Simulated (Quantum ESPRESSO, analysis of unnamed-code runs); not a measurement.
### Vibrations at H_F in LiF (Fm-3m) from displaced atoms (Quantum ESPRESSO)

The cell holds 32 atoms: 16 Li, 15 F and 1 H. Its edges and angles: a = 6.776 Å, b = 6.776 Å, c = 6.776 Å, α = 109.5°, β = 109.5°, γ = 109.5°. It derives from LiF. Nearest the centre at fractional (0.500, 0.500, 0.500): H27 at 0.01 Å, Li12 at 1.96 Å, Li16 at 1.96 Å, Li7 at 1.97 Å, Li6 at 1.97 Å, Li15 at 1.97 Å, Li10 at 1.97 Å, F29 at 2.76 Å.

| Item | Value |
| --- | --- |
| method | Quantum ESPRESSO plane-wave DFT, LDA, GBRV 1.5 LDA potentials; relaxation of all atoms of a defect supercell at fixed charge in a uniform background (and 2 further levels or steps) |
| program | Quantum ESPRESSO 7.5 and analysis of the unnamed code runs 0.2.0 |
| settings of one run | cutoff 612.256 eV, 85 bands, valence Li: 3.0, F: 7.0, H: 1.0 e, potential kinds Li: us, F: us, H: us, LDA form PZ81 |
| cost | 43 runs, 2.9 min in all on 4 MPI ranks of Arm Neoverse V1, shared host (the runs of this entry) |
| notes | Limits: harmonic modes at zero temperature, one cell at the zone centre, and LDA’s own bond lengths, which move frequencies by a few per cent; hydrogen in a bridge or a short hydrogen bond is strongly anharmonic, and modes on the outer displaced atoms depend on the cut. |
| atoms displaced | 7 |
| highest modes | 1004 (3 modes), 517, 467 (3 modes), 425 (3 modes) cm⁻¹ |
| highest mode lies on | H27, share 0.99 |

The highest mode lies at 1004 cm⁻¹, with a share of 0.99 on H27. In the relaxed cell the nearest neighbours of H27 are Li6 at 1.97 Å, Li16 at 1.97 Å and Li10 at 1.97 Å.

[Hosts, paths, dates, database ids (printed as entryN), source tags and the programs' standing remarks are cut or masked in the printed files.]
